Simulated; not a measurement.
Planning a run of the program on BN (honeycomb monolayer). The input:

```yaml
crystal:
  lattice:
    - [2.5113596671, 0.0, 0.0]
    - [-1.2556798335, 2.1749012698, 0.0]
    - [0.0, 0.0, 23.2]
  atoms:
    - { symbol: B, position: [0.3333333333, 0.6666666667, 0.4999996742] }
    - { symbol: "N", position: [0.6666666667, 0.3333333333, 0.5000003258] }
  periodic: [true, true, false]
kpoints:
  mp_grid: { grid: [9, 9, 1] }
  band_path:
    path:
      - [0, 0, 0]
      - [0.5, 0, 0]
      - [0.3333333333333, 0.3333333333333, 0]
      - [0, 0, 0]
    npoints: 10
hamiltonian:
  xc: pbe
  pseudopotentials: { kind: paw, paw: { folder: "./paw" } }
scf:
  occupations: { method: fermi_dirac, width: 0.02 }
  n_extra_bands: 4
output:
  eigenvalues: true
  forces: true
  stress: true
  write_density: true
  write_potential: true
  elf: true
  volumetric_format: npy
```

```sh
dft run input.yaml --threads 3 --pin off --max-ram 92160MiB --backend cuda --events-out ev --progress --plain --runs-dir out --devices 1 --max-vram 13GiB
```

**Question.** How long will it take on 1 × NVIDIA H100 80GB HBM3 (shared by 6 runs) with 3 threads of AMD EPYC 7R13 (Zen 3), shared host, and how much memory?

It took 16 s; on shared hardware allow 8.2 s to 33 s. Peak host memory was 0.93 GiB. The sizes that set the cost: 2471 plane waves a state, 12 irreducible k points and 7 SCF cycles.

[Paths, hosts, dates, memory and timing lines, banners, echoed tables and standing remarks are left out of the program output.]

[Logs are printed without paths, hosts, clocks, repeated set-up lines and the standing remarks that a program may print on its own settings, such as how far it seeks lower states.]

[Runs of the session that timed out or met a known fault of the program may be left out.]

[Cells called generated may have been cut or substituted from an entry of the Crystallography Open Database or the Materials Project.]

[Hosts, paths, dates, database ids (printed as entryN), source tags and the programs' standing remarks are cut or masked in the printed files.]
